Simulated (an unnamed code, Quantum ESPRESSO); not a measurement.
# Quantum ESPRESSO and the unnamed code on the carriers of LaScSe3 (invented, perovskite type), part 2 of 5

How far can the band-edge numbers of LaScSe3 (invented, perovskite type) be trusted? Compute them twice, with different programs.

Quantum ESPRESSO 7.5 and the unnamed code; DFT PBE, scalar-relativistic, plane waves, GBRV ultrasoft pseudopotentials (the session's first sound run).

So far. Step 2 (Ground state, Quantum ESPRESSO): At this level the gap is 0.73 eV on the k-mesh of the self-consistent run, which can miss the band edges.

### Step 3. Bands over the whole zone, Quantum ESPRESSO

Transport needs the bands over the whole zone. They are solved at fixed density on 10×10×10 points, with empty bands.

Input file nscf.in:

```
 &control
  verbosity = 'high'
    calculation='nscf',
    prefix='x',
    outdir='./tmp',
    pseudo_dir='./pseudo',
 /
 &system
  nbnd = 31
    ibrav=0,
    nat=5,
    ntyp=3,
    ecutwfc=40.0,
    ecutrho=240.0,
    occupations='fixed',
 /
 &electrons
  diago_full_acc = .true.
  diago_thr_init = 1.0d-9
    conv_thr=1.0d-12,
    mixing_beta=0.7,
    electron_maxstep=100,
 /
ATOMIC_SPECIES
 La    138.9055  La.upf
 Sc     44.9559  Sc.upf
 Se     78.9710  Se.upf
CELL_PARAMETERS angstrom
     5.116655053    0.000000000    0.000000000
     0.000000000    5.116655053    0.000000000
     0.000000000    0.000000000    5.116655053
ATOMIC_POSITIONS crystal
 La     0.000000000   0.000000000   0.000000000
 Sc     0.500000000   0.500000000   0.500000000
 Se     0.500000000   0.500000000   0.000000000
 Se     0.500000000   0.000000000   0.500000000
 Se     0.000000000   0.500000000   0.500000000
K_POINTS automatic
 10 10 10 0 0 0
```

Started as:

```sh
> OMP_NUM_THREADS=1 mpirun -n 4 pw.x -nk 4 -in nscf.in > nscf.out
```

Log:

```text
[banner, memory and clock lines left out]
Program PWSCF v.7.5

     Atomic positions and unit cell read from directory:
     ./tmp/x.save/

     Message from routine setup:
     using ibrav=0 with symmetry is DISCOURAGED, use correct ibrav instead

     G-vector sticks info

     bravais-lattice index     =            0
     lattice parameter (alat)  =       9.6691  a.u.
     unit-cell volume          =     903.9721 (a.u.)^3
     number of atoms/cell      =            5
     number of atomic types    =            3
     number of electrons       =        40.00
     number of Kohn-Sham states=           31
     kinetic-energy cutoff     =      40.0000  Ry
     charge density cutoff     =     240.0000  Ry
     Exchange-correlation= SLA  PW   PBE  PBE
                           (   1   4   3   4   0   0   0)

     celldm(1)=   9.669077  celldm(2)=   0.000000  celldm(3)=   0.000000
     celldm(4)=   0.000000  celldm(5)=   0.000000  celldm(6)=   0.000000

     crystal axes: (cart. coord. in units of alat)
               a(1) = (   1.000000   0.000000   0.000000 )
               a(2) = (   0.000000   1.000000   0.000000 )
               a(3) = (   0.000000   0.000000   1.000000 )

     reciprocal axes: (cart. coord. in units 2 pi/alat)
               b(1) = (  1.000000  0.000000  0.000000 )
               b(2) = (  0.000000  1.000000  0.000000 )
               b(3) = (  0.000000  0.000000  1.000000 )

     PseudoPot. # 1 for La read from file:
     ./pseudo/La.upf
     Pseudo is Ultrasoft + core correction, Zval = 11.0
     Using radial grid of  995 points,  8 beta functions with:
                l(1) =   0
                l(2) =   0
                l(3) =   1
                l(4) =   1
                l(5) =   2
                l(6) =   2
                l(7) =   3
                l(8) =   3
     Q(r) pseudized with  8 coefficients,  rinner =    1.700   1.700   1.700
                                                       1.700   1.700   1.700
                                                       1.700

     PseudoPot. # 2 for Sc read from file:
     ./pseudo/Sc.upf
     Pseudo is Ultrasoft + core correction, Zval = 11.0
     Using radial grid of  849 points,  6 beta functions with:
                l(1) =   0
                l(2) =   0
                l(3) =   1
                l(4) =   1
                l(5) =   2
                l(6) =   2
     Q(r) pseudized with  6 coefficients,  rinner =    1.200   1.200   1.200
                                                       1.200   1.200

     PseudoPot. # 3 for Se read from file:
     ./pseudo/Se.upf
     Pseudo is Ultrasoft + core correction, Zval =  6.0
     Using radial grid of  877 points,  6 beta functions with:
                l(1) =   0
                l(2) =   0
                l(3) =   1
                l(4) =   1
                l(5) =   2
                l(6) =   2
     Q(r) pseudized with  8 coefficients,  rinner =    1.300   1.300   1.300
                                                       1.300   1.300

     atomic species   valence    mass     pseudopotential
     La               11.00   138.90550     La( 1.00)
     Sc               11.00    44.95590     Sc( 1.00)
     Se                6.00    78.97100     Se( 1.00)

     48 Sym. Ops., with inversion, found

   Cartesian axes

     site n.     atom                  positions (alat units)
         1        La     tau(   1) = (   0.0000000   0.0000000   0.0000000  )
         2        Sc     tau(   2) = (   0.5000000   0.5000000   0.5000000  )
         3        Se     tau(   3) = (   0.5000000   0.5000000   0.0000000  )
         4        Se     tau(   4) = (   0.5000000   0.0000000   0.5000000  )
         5        Se     tau(   5) = (   0.0000000   0.5000000   0.5000000  )

   Crystallographic axes

     site n.     atom                  positions (cryst. coord.)
         1        La     tau(   1) = (  0.0000000  0.0000000  0.0000000  )
         2        Sc     tau(   2) = (  0.5000000  0.5000000  0.5000000  )
         3        Se     tau(   3) = (  0.5000000  0.5000000  0.0000000  )
         4        Se     tau(   4) = (  0.5000000  0.0000000  0.5000000  )
         5        Se     tau(   5) = (  0.0000000  0.5000000  0.5000000  )

     number of k points=    56
                       cart. coord. in units 2pi/alat
        k(    1) = (   0.0000000   0.0000000   0.0000000), wk =   0.0020000
        k(    2) = (   0.0000000   0.0000000   0.1000000), wk =   0.0120000
        k(    3) = (   0.0000000   0.0000000   0.2000000), wk =   0.0120000
        k(    4) = (   0.0000000   0.0000000   0.3000000), wk =   0.0120000
        k(    5) = (   0.0000000   0.0000000   0.4000000), wk =   0.0120000
        k(    6) = (   0.0000000   0.0000000  -0.5000000), wk =   0.0060000
        [...]

                       cryst. coord.
        k(    1) = (   0.0000000   0.0000000   0.0000000), wk =   0.0020000
        k(    2) = (   0.0000000   0.0000000   0.1000000), wk =   0.0120000
        k(    3) = (   0.0000000   0.0000000   0.2000000), wk =   0.0120000
        k(    4) = (   0.0000000   0.0000000   0.3000000), wk =   0.0120000
        k(    5) = (   0.0000000   0.0000000   0.4000000), wk =   0.0120000
        k(    6) = (   0.0000000   0.0000000  -0.5000000), wk =   0.0060000
        [...]

     Dense  grid:    56667 G-vectors     FFT dimensions: (  48,  48,  48)

     Smooth grid:    31031 G-vectors     FFT dimensions: (  40,  40,  40)

     The potential is recalculated from file :
     ./tmp/x.save/charge-density

     negative rho (up, down):  4.524E-02 0.000E+00
     Starting wfcs are   45 randomized atomic wfcs

     Band Structure Calculation
     Davidson diagonalization with overlap

     Computing kpt #:     1  of    14 on this pool

     Computing kpt #:     2  of    14 on this pool
     c_bands:  1 eigenvalues not converged

     Computing kpt #:     3  of    14 on this pool
     c_bands:  1 eigenvalues not converged

     Computing kpt #:     4  of    14 on this pool

     Computing kpt #:     5  of    14 on this pool

     Computing kpt #:     6  of    14 on this pool

     Computing kpt #:     7  of    14 on this pool

     Computing kpt #:     8  of    14 on this pool

     Computing kpt #:     9  of    14 on this pool

     Computing kpt #:    10  of    14 on this pool

     Computing kpt #:    11  of    14 on this pool

     Computing kpt #:    12  of    14 on this pool

     Computing kpt #:    13  of    14 on this pool

     Computing kpt #:    14  of    14 on this pool

     ethr =  1.00E-09,  avg # of iterations = 65.2

     End of band structure calculation

          k = 0.0000 0.0000 0.0000 (  3887 PWs)   bands (ev):

   -41.1269 -26.0525 -19.8166 -19.8166 -19.8166  -9.5371  -9.5371  -9.5371
    -5.0759  -3.8127  -3.8127   4.5387   4.5387   4.5387   6.6929   6.6929
     6.6929   7.8936   7.8936   7.8936   8.7497   8.7497   8.7497   8.8458
     8.8458   9.0932   9.1638   9.1638   9.1638   9.3053   9.3053

          k = 0.0000 0.0000 0.1000 (  3867 PWs)   bands (ev):

   -41.1269 -26.0524 -19.8173 -19.8166 -19.8166  -9.5428  -9.5367  -9.5367
    -5.0400  -3.8224  -3.8096   4.5038   4.5509   4.5509   6.5452   6.5623
     6.5623   7.5498   7.7962   7.7962   8.7697   8.8944   8.9202   8.9202
     8.9479   9.1055   9.1638   9.1638   9.1841   9.3842   9.3842

          k = 0.0000 0.0000 0.2000 (  3855 PWs)   bands (ev):

   -41.1270 -26.0521 -19.8192 -19.8164 -19.8164  -9.5575  -9.5355  -9.5355
    -4.9393  -3.8550  -3.8016   4.4379   4.5862   4.5862   6.2375   6.2738
     6.2738   6.8406   7.6267   7.6267   8.8188   8.9780   9.0393   9.0602
     9.0602   9.1512   9.1682   9.1682   9.3101   9.7867   9.7867

          k = 0.0000 0.0000 0.3000 (  3860 PWs)   bands (ev):

   -41.1270 -26.0518 -19.8215 -19.8163 -19.8163  -9.5755  -9.5341  -9.5341
    -4.7956  -3.9152  -3.7916   4.4207   4.6391   4.6391   5.9431   5.9760
     5.9760   6.1060   7.4728   7.4728   8.8686   9.0163   9.0662   9.0803
     9.0803   9.1719   9.1719   9.2532   9.5844  10.1259  10.3841

     [... levels at further points cut ...]
          k =-0.5000-0.5000-0.5000 (  3840 PWs)   bands (ev):

   -41.1271 -26.0497 -19.8233 -19.8233 -19.8233  -9.5639  -9.5639  -9.5639
    -3.9670  -3.9670  -3.9670   3.0142   4.2132   4.2132   4.2132   5.4056
     5.4056   8.0224   8.0224   8.0224   9.0659   9.0659   9.0659   9.1391
     9.3674   9.3674   9.3674   9.8087   9.8087   9.8087  10.1893

     highest occupied, lowest unoccupied level (ev):     8.0224    8.7497

     XML data file, pseudopotentials, collected wavefunctions
```

This step gave:

* gap on the band mesh: 0.7274 eV

[end of part 2 of 5]

[Launcher and loader lines and one remark on files are left out of these logs.]

[Logs are printed without paths, hosts, clocks, repeated set-up lines and the standing remarks that a program may print on its own settings, such as how far it seeks lower states.]

[Hosts, paths, dates, database ids (printed as entryN), source tags and the programs' standing remarks are cut or masked in the printed files.]
